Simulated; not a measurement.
# Photoemission of amorphous ZrO2, part 2 of 7

How wide do site differences make the core lines of amorphous ZrO2?

DFT, LDA, plane-wave PAW, scalar-relativistic; PAW set soft_1.

So far: Starting point; Relaxing the atoms.

### Step 3. Dynamics at 3500 K

A short run with the thermostat set to 3500 K, starting from rest and too brief to equilibrate, lets the random network rearrange; the cutoff and mesh are cut down, since only a plausible structure is wanted. It starts from the last accepted geometry of the run before, which hadn't met its force target.

input.yaml

```yaml
crystal:
  lattice:
    - [7.7870889383, 0.0, 0.0]
    - [0.0, 7.7870889383, 0.0]
    - [0.0, 0.0, 7.7870889383]
  atoms:
    - { symbol: Zr, position: [0.73548961, 0.76799649, 0.62173966] }
    - { symbol: Zr, position: [0.42068416, -0.09680896, 0.39566172] }
    - { symbol: Zr, position: [0.41028284, 1.02278593, 0.95217841] }
    - { symbol: Zr, position: [0.88628768, 0.96424865, -0.05114158] }
    - { symbol: Zr, position: [0.42117883, 0.42178034, 0.23348712] }
    - { symbol: Zr, position: [0.17004249, 0.25797856, 0.63404477] }
    - { symbol: Zr, position: [0.70582782, 0.31724024, 0.81753131] }
    - { symbol: Zr, position: [1.13340159, 0.66565838, 0.87938549] }
    - { symbol: Zr, position: [0.78244965, 0.18078784, 0.36274929] }
    - { symbol: Zr, position: [1.06164525, 0.31893472, 0.07313002] }
    - { symbol: Zr, position: [0.75969737, 0.61800643, 0.13947998] }
    - { symbol: Zr, position: [0.08164746, 0.5942191, 0.41092095] }
    - { symbol: O, position: [0.18147488, 0.89929203, 0.9915785] }
    - { symbol: O, position: [0.95511199, 0.81363049, 0.74236355] }
    - { symbol: O, position: [0.14668794, 0.52852883, 0.65641141] }
    - { symbol: O, position: [0.66826218, 0.05436037, 0.81684414] }
    - { symbol: O, position: [0.30198204, 0.05840899, 0.55659349] }
    - { symbol: O, position: [0.43933799, 0.2768123, 0.74075884] }
    - { symbol: O, position: [0.50138916, 0.45597797, 0.74361267] }
    - { symbol: O, position: [0.57102764, 0.30063995, 0.38852645] }
    - { symbol: O, position: [0.50309455, 0.01098613, 0.1788915] }
    - { symbol: O, position: [0.60728239, 0.43393623, 0.04773042] }
    - { symbol: O, position: [0.11211956, 0.56707571, 0.13245463] }
    - { symbol: O, position: [0.04912285, 0.16815822, 0.84793111] }
    - { symbol: O, position: [0.70678402, -0.04842439, 0.45509214] }
    - { symbol: O, position: [-0.11652699, 0.27784157, 0.57714186] }
    - { symbol: O, position: [0.19810034, 0.80004672, 0.36077757] }
    - { symbol: O, position: [0.89891011, 0.48715072, 0.91409191] }
    - { symbol: O, position: [0.8211514, 0.18330483, 1.09346202] }
    - { symbol: O, position: [0.51966942, 0.65881282, 0.28181186] }
    - { symbol: O, position: [0.3085334, 0.24832874, 0.06332238] }
    - { symbol: O, position: [0.20813901, 0.36575889, 0.37921206] }
    - { symbol: O, position: [0.68980309, 0.79337594, -0.02085812] }
    - { symbol: O, position: [0.47798825, 0.75880114, 0.64343262] }
    - { symbol: O, position: [0.36819857, 0.79711893, 0.78715872] }
    - { symbol: O, position: [0.82906463, 0.6380889, 0.41589996] }
kpoints:
  mp_grid: { grid: [1, 1, 1] }
scf:
  occupations: { method: fermi_dirac, width: 0.1 }
  n_extra_bands: 24
hamiltonian:
  xc: lda
  pseudopotentials: { kind: paw, paw: { folder: soft_1 }, xc_functional: pbe }
output:
  forces: true
basis:
  ecutwfc: 320
md:
  timestep: 1.5
  n_steps: 495
  ensemble: nvt_langevin
  temperature: 3500
  seed: 1
```

Launch:

```console
$ dft run input.yaml --threads 8 --pin off --max-ram 23552MiB --backend cpu --events-out ev --progress --plain --runs-dir out
```

Numbers of over 12 decimals in the logs are rounded to 6 here.

What it wrote:

```text
Warning: md: disabling space-group detection — thermal motion breaks the input geometry's symmetry, so no spatial operation reduces the k-mesh or symmetrises the density; time reversal is kept, so that k and −k are solved as one point where they differ and the mesh holds both, and exact exchange and, on two spinor components, a DFT+U term hold to it where the run has them: on two components no moment then forms, and  [...]
[...]
Crystal: 36 atoms, lattice volume = 472.199 Å³
Basis set: ecut = 320 eV, 6187 PW (Γ)
Bands: 168, of which v1, the nominal top of the filled ones, is band 144 counted from 1 (143 counted from 0)
Symmetry: 1 space group operations
k-points: 1
[...]
SCF iter   1: F=—  HF=-62321.512048 eV  |F-HF|=—  |Δ(HF+E_count)|=         —  Δρ=1.55e-1  dr2=3.49e2  ethr=3.10e-3  ⟨swp⟩=5.0  Hψ=603  notcnv=0
[...]
SCF iter  13: F=-62292.516061 eV  HF=-62292.516061 eV  |F-HF|=1.38e-8  |Δ(HF+E_count)|=   1.86e-8  Δρ=2.37e-6  dr2=3.37e-8  ethr=1.25e-11  ⟨swp⟩=3.0  Hψ=590  notcnv=0
SCF 1 converged in 13 iterations: F = -62292.516061 eV  dr2 = 3.37e-8
[...]
md step     0: t =     0.00 fs  T =     0.0 K  F+E_penalty+E_count = -62292.51606069 eV  E_kin = 0.000000 eV  (13 SCF iters)
[...]
SCF iter   8: F=-62292.512154 eV  HF=-62292.512154 eV  |F-HF|=1.06e-8  |Δ(HF+E_count)|=   1.15e-8  Δρ=1.88e-6  dr2=1.84e-8  ethr=1.25e-11  ⟨swp⟩=4.0  Hψ=541  notcnv=0
SCF 2 converged in 8 iterations: F = -62292.512154 eV  dr2 = 1.84e-8
md step     1: t =     1.50 fs  T =    99.4 K  F+E_penalty+E_count = -62292.51215368 eV  E_kin = 0.462576 eV  (8 SCF iters)
[...]
SCF iter   9: F=-62292.497599 eV  HF=-62292.497599 eV  |F-HF|=9.78e-9  |Δ(HF+E_count)|=   1.83e-9  Δρ=1.91e-6  dr2=1.82e-8  ethr=1.25e-11  ⟨swp⟩=4.0  Hψ=519  notcnv=0
SCF 3 converged in 9 iterations: F = -62292.497599 eV  dr2 = 1.82e-8
md step     2: t =     3.00 fs  T =   225.0 K  F+E_penalty+E_count = -62292.49759872 eV  E_kin = 1.047096 eV  (9 SCF iters)
[... from here on, the SCF cycles and remarks between the steps are left out ...]
md step     3: t =     4.50 fs  T =   292.7 K  F+E_penalty+E_count = -62292.46510314 eV  E_kin = 1.362174 eV  (9 SCF iters)
md step     4: t =     6.00 fs  T =   369.1 K  F+E_penalty+E_count = -62292.41583466 eV  E_kin = 1.717634 eV  (9 SCF iters)
md step     5: t =     7.50 fs  T =   555.9 K  F+E_penalty+E_count = -62292.34270677 eV  E_kin = 2.586796 eV  (8 SCF iters)
md step     6: t =     9.00 fs  T =   602.9 K  F+E_penalty+E_count = -62292.22980272 eV  E_kin = 2.805480 eV  (8 SCF iters)
md step     7: t =    10.50 fs  T =   650.8 K  F+E_penalty+E_count = -62292.08051793 eV  E_kin = 3.028599 eV  (8 SCF iters)
md step     8: t =    12.00 fs  T =   744.5 K  F+E_penalty+E_count = -62291.90673769 eV  E_kin = 3.464504 eV  (8 SCF iters)
md step     9: t =    13.50 fs  T =   810.7 K  F+E_penalty+E_count = -62291.72428282 eV  E_kin = 3.772678 eV  (8 SCF iters)
md step    10: t =    15.00 fs  T =   831.7 K  F+E_penalty+E_count = -62291.53535862 eV  E_kin = 3.870212 eV  (10 SCF iters)
md step    11: t =    16.50 fs  T =   812.1 K  F+E_penalty+E_count = -62291.32585385 eV  E_kin = 3.778984 eV  (7 SCF iters)
md step    12: t =    18.00 fs  T =   891.9 K  F+E_penalty+E_count = -62291.08548875 eV  E_kin = 4.150390 eV  (9 SCF iters)
md step    13: t =    19.50 fs  T =   979.1 K  F+E_penalty+E_count = -62290.85471350 eV  E_kin = 4.556197 eV  (8 SCF iters)
md step    14: t =    21.00 fs  T =   992.9 K  F+E_penalty+E_count = -62290.64926637 eV  E_kin = 4.620476 eV  (8 SCF iters)
md step    15: t =    22.50 fs  T =  1064.3 K  F+E_penalty+E_count = -62290.47374890 eV  E_kin = 4.952475 eV  (9 SCF iters)
md step    16: t =    24.00 fs  T =  1085.7 K  F+E_penalty+E_count = -62290.34792668 eV  E_kin = 5.052381 eV  (9 SCF iters)
md step    17: t =    25.50 fs  T =  1170.0 K  F+E_penalty+E_count = -62290.25892100 eV  E_kin = 5.444335 eV  (12 SCF iters)
md step    18: t =    27.00 fs  T =  1148.4 K  F+E_penalty+E_count = -62290.17643301 eV  E_kin = 5.343981 eV  (9 SCF iters)
md step    19: t =    28.50 fs  T =  1234.2 K  F+E_penalty+E_count = -62290.11755533 eV  E_kin = 5.742956 eV  (11 SCF iters)
md step    20: t =    30.00 fs  T =  1253.8 K  F+E_penalty+E_count = -62290.13246409 eV  E_kin = 5.834566 eV  (16 SCF iters)
md step    21: t =    31.50 fs  T =  1315.7 K  F+E_penalty+E_count = -62290.24295010 eV  E_kin = 6.122199 eV  (10 SCF iters)
md step    22: t =    33.00 fs  T =  1446.6 K  F+E_penalty+E_count = -62290.43809249 eV  E_kin = 6.731353 eV  (11 SCF iters)
md step    23: t =    34.50 fs  T =  1539.0 K  F+E_penalty+E_count = -62290.69584567 eV  E_kin = 7.161648 eV  (11 SCF iters)
md step    24: t =    36.00 fs  T =  1780.2 K  F+E_penalty+E_count = -62291.00759970 eV  E_kin = 8.284030 eV  (8 SCF iters)
md step    25: t =    37.50 fs  T =  1983.2 K  F+E_penalty+E_count = -62291.33682711 eV  E_kin = 9.228641 eV  (8 SCF iters)
md step    26: t =    39.00 fs  T =  2120.3 K  F+E_penalty+E_count = -62291.61839994 eV  E_kin = 9.866657 eV  (9 SCF iters)
md step    27: t =    40.50 fs  T =  2294.6 K  F+E_penalty+E_count = -62291.80988001 eV  E_kin = 10.677464 eV  (8 SCF iters)
md step    28: t =    42.00 fs  T =  2432.8 K  F+E_penalty+E_count = -62291.87949579 eV  E_kin = 11.320636 eV  (8 SCF iters)
md step    29: t =    43.50 fs  T =  2446.6 K  F+E_penalty+E_count = -62291.78185301 eV  E_kin = 11.385049 eV  (8 SCF iters)
md step    30: t =    45.00 fs  T =  2501.1 K  F+E_penalty+E_count = -62291.51766544 eV  E_kin = 11.638433 eV  (11 SCF iters)
md step    31: t =    46.50 fs  T =  2459.0 K  F+E_penalty+E_count = -62291.15668135 eV  E_kin = 11.442714 eV  (8 SCF iters)
md step    32: t =    48.00 fs  T =  2321.7 K  F+E_penalty+E_count = -62290.71358242 eV  E_kin = 10.803761 eV  (9 SCF iters)
md step    33: t =    49.50 fs  T =  2388.5 K  F+E_penalty+E_count = -62290.23398734 eV  E_kin = 11.114639 eV  (8 SCF iters)
md step    34: t =    51.00 fs  T =  2298.5 K  F+E_penalty+E_count = -62289.76854572 eV  E_kin = 10.695657 eV  (8 SCF iters)
md step    35: t =    52.50 fs  T =  2178.0 K  F+E_penalty+E_count = -62289.36756975 eV  E_kin = 10.134851 eV  (8 SCF iters)
md step    36: t =    54.00 fs  T =  2169.4 K  F+E_penalty+E_count = -62289.07486814 eV  E_kin = 10.095198 eV  (8 SCF iters)
md step    37: t =    55.50 fs  T =  2196.2 K  F+E_penalty+E_count = -62288.86444071 eV  E_kin = 10.219808 eV  (8 SCF iters)
md step    38: t =    57.00 fs  T =  2427.3 K  F+E_penalty+E_count = -62288.69212467 eV  E_kin = 11.295263 eV  (8 SCF iters)
md step    39: t =    58.50 fs  T =  2416.5 K  F+E_penalty+E_count = -62288.50107369 eV  E_kin = 11.244642 eV  (8 SCF iters)
[...]
md step    53: t =    79.50 fs  T =  2622.7 K  F+E_penalty+E_count = -62285.87787900 eV  E_kin = 12.204424 eV  (10 SCF iters)
md step    54: t =    81.00 fs  T =  2540.5 K  F+E_penalty+E_count = -62285.72252169 eV  E_kin = 11.822039 eV  (10 SCF iters)
md step    55: t =    82.50 fs  T =  2605.7 K  F+E_penalty+E_count = -62285.64616385 eV  E_kin = 12.125276 eV  (10 SCF iters)
md step    56: t =    84.00 fs  T =  2629.5 K  F+E_penalty+E_count = -62285.63517324 eV  E_kin = 12.236186 eV  (10 SCF iters)
md step    57: t =    85.50 fs  T =  2677.1 K  F+E_penalty+E_count = -62285.65105981 eV  E_kin = 12.457665 eV  (12 SCF iters)
md step    58: t =    87.00 fs  T =  2747.3 K  F+E_penalty+E_count = -62285.67142228 eV  E_kin = 12.784116 eV  (10 SCF iters)
md step    59: t =    88.50 fs  T =  2692.2 K  F+E_penalty+E_count = -62285.69467530 eV  E_kin = 12.527643 eV  (10 SCF iters)
md step    60: t =    90.00 fs  T =  2749.5 K  F+E_penalty+E_count = -62285.66830400 eV  E_kin = 12.794578 eV  (14 SCF iters)
md step    61: t =    91.50 fs  T =  2689.4 K  F+E_penalty+E_count = -62285.62560484 eV  E_kin = 12.514627 eV  (10 SCF iters)
md step    62: t =    93.00 fs  T =  2657.2 K  F+E_penalty+E_count = -62285.62699793 eV  E_kin = 12.365047 eV  (9 SCF iters)
md step    63: t =    94.50 fs  T =  2648.1 K  F+E_penalty+E_count = -62285.68875894 eV  E_kin = 12.322341 eV  (8 SCF iters)
SCF iter   1: F=—  HF=-62285.882598 eV  |F-HF|=—  |Δ(HF+E_count)|=         —  Δρ=1.25e-3  dr2=2.58e-3  ethr=1.07e-5  ⟨swp⟩=8.0  Hψ=486  notcnv=0
[...]
SCF iter   8: F=-62285.882173 eV  HF=-62285.882173 eV  |F-HF|=9.63e-9  |Δ(HF+E_count)|=   1.77e-8  Δρ=2.32e-6  dr2=1.72e-8  ethr=1.25e-11  ⟨swp⟩=4.0  Hψ=539  notcnv=0
SCF 65 converged in 8 iterations: F = -62285.882173 eV  dr2 = 1.72e-8
md step    64: t =    96.00 fs  T =  2932.9 K  F+E_penalty+E_count = -62285.88217337 eV  E_kin = 13.648052 eV  (8 SCF iters)
SCF iter   1: F=—  HF=-62286.250798 eV  |F-HF|=—  |Δ(HF+E_count)|=         —  Δρ=1.12e-3  dr2=2.05e-3  ethr=8.95e-6  ⟨swp⟩=4.0  Hψ=487  notcnv=0
[...]
SCF iter   7: F=—  HF=-62286.250254 eV  |F-HF|=—  |Δ(HF+E_count)|=   1.93e-7  Δρ=5.13e-6  dr2=6.00e-8
```

It took 6.3 min on 8 threads of Intel Xeon 6975P-C (Granite Rapids), shared host; peak memory 0.54 GiB; 35 min of CPU time.

The trajectory, sampled:

```csv
time (fs),T (K),potential (meV/atom)
0.0,0,0.0
49.5,2389,63.4
99.0,3190,160.6
148.5,2996,131.9
198.0,3225,46.9
247.5,3582,-38.7
297.0,3758,42.7
346.5,2873,117.6
396.0,4152,27.7
445.5,4012,-41.4
495.0,3769,-39.0
544.5,3889,-141.5
594.0,3017,-78.7
643.5,3134,-22.4
693.0,2428,-59.8
742.5,3614,-78.3
```

Mean square displacement at the end: Zr 2.4 Å², O 4.5 Å².

Positions (Å) and forces (eV/Å) at 742.5 fs:

```xyz
36
Lattice="7.787 0.000 0.000 0.000 7.787 0.000 0.000 0.000 7.787" Properties=species:S:1:pos:R:3:forces:R:3 pbc="T T T"
Zr    4.243    5.593    6.274    0.796    2.148   -3.969
Zr    2.558    0.028    3.825    0.186    2.009    4.539
Zr    1.481    9.165    7.080    1.346   -3.025    0.891
Zr    6.313    8.346    0.761    3.587   -4.911    1.143
Zr    3.657    1.889    1.384   -0.118    1.788   -2.891
Zr    0.313    2.361    3.625    0.259   -2.515   -1.257
Zr    4.609    2.607    5.805   -1.454    0.561   -1.156
Zr    8.559    5.254    5.776   -0.511   -1.145   -0.863
Zr    6.154   -0.214    4.220    0.328   -1.906    0.292
Zr    6.596    3.653    0.737    0.688    1.346   -1.696
Zr    4.258    5.688    2.144    2.036   -0.518   -1.812
Zr    0.658    5.858    1.833   -1.622    2.042   -0.668
O     0.416    7.574    7.967   -1.401   -0.081   -0.935
O     5.694    7.013    6.095    0.644   -0.748    1.331
O     0.311    3.202    5.292    0.656    4.089    1.281
O     5.410    2.104    7.747    0.434   -0.668   -0.051
O     0.742    1.019    5.099    2.330   -2.682   -1.168
O     4.952    3.734    9.684   -0.022    0.627    0.570
O     3.459    4.272    4.597    2.358   -1.747    2.221
O     4.637    0.513    2.221    3.467   -1.799    0.823
O     2.764    0.233    0.678   -0.060    3.122   -3.772
O     8.343    3.975    2.459   -0.675    3.124   -0.326
O     0.337    4.816   -0.121   -0.071    0.559    1.818
O     0.178    2.120    8.985   -3.846    0.129   -2.794
O     3.553    1.046    5.717   -2.818   -0.840   -1.140
O    -1.851    1.527    4.838    0.878    3.452   -0.930
O     0.007    6.058    4.132   -0.711    0.157   -0.869
O     5.711    4.174    6.606   -0.230    0.678    0.524
O     7.265    0.249   10.392    1.198    0.495    0.172
O     2.525    6.574    2.388   -3.462   -2.437   -0.515
O     2.772    2.734   -0.205    0.154    1.618   -1.295
O     2.243    1.682    2.498   -4.333   -0.002    6.863
O     3.554    5.702    0.166   -0.367   -0.819    3.636
O     4.306    6.823    4.006    0.872   -1.927   -0.398
O     2.346    6.275    5.411   -0.469    1.110    0.528
O     6.121    6.175    1.162   -0.048   -1.284    1.873
```

From the last frames. Pair distribution g(r) against r; read off at these points:

```csv
r (Å),O–O,O–Zr,Zr–Zr
0.03,0,0,0
0.24,0,0,0
0.37,0,0,0
0.58,0,0,0
0.78,0,0,0
0.99,0,0,0
1.12,0,0,0
1.33,0,0,0
1.53,0,0,0
1.74,0,0.0793,0
1.87,0,2.11,0
2.08,0,4.27,0
2.28,0.413,1.33,0
2.42,1.47,1.19,0
2.49,2.17,1.16,0
2.62,1.32,0.696,0
2.76,2.01,0.0943,0
2.83,1.38,0.539,0
3.03,1.87,0.208,1.46
3.17,1.34,0.405,0.858
3.37,1.22,0.610,1.77
3.58,0.711,0.580,2.77
3.71,1.01,0.208,2.64
3.92,0.780,1.39,1.31
4.12,1.04,1.39,1.63
4.33,0.780,1.47,0.818
4.46,0.409,0.889,0.240
4.67,0.758,1.83,1.54
4.87,0.988,1.04,1.25
5.01,1.36,1.00,0.763
5.08,1.16,1.06,0.780
5.21,1.37,1.13,1.09
5.42,1.17,0.628,0.457
```

Beyond half the shortest lattice vector, 3.9 Å, g(r) counts periodic images.

This step gave:

```
free energy             : -62295.3334 eV
energy at zero smearing : -62295.3325 eV
smearing term TS        : 0.001770 eV
Fermi energy            : 10.50 eV
gap by band count       : 1.529 eV
symmetry operations     : 1
```

(Continued in part 3 of 7.)

[Logs are printed without paths, hosts, clocks, repeated set-up lines and the standing remarks that a program may print on its own settings, such as how far it seeks lower states.]

[Hosts, paths, dates, database ids (printed as entryN), source tags and the programs' standing remarks are cut or masked in the printed files.]

[Maps of the electrostatic potential energy from the program leave out the sawtooth potential of an applied field or a dipole correction, so their vacuum need not be flat; work functions include it.]
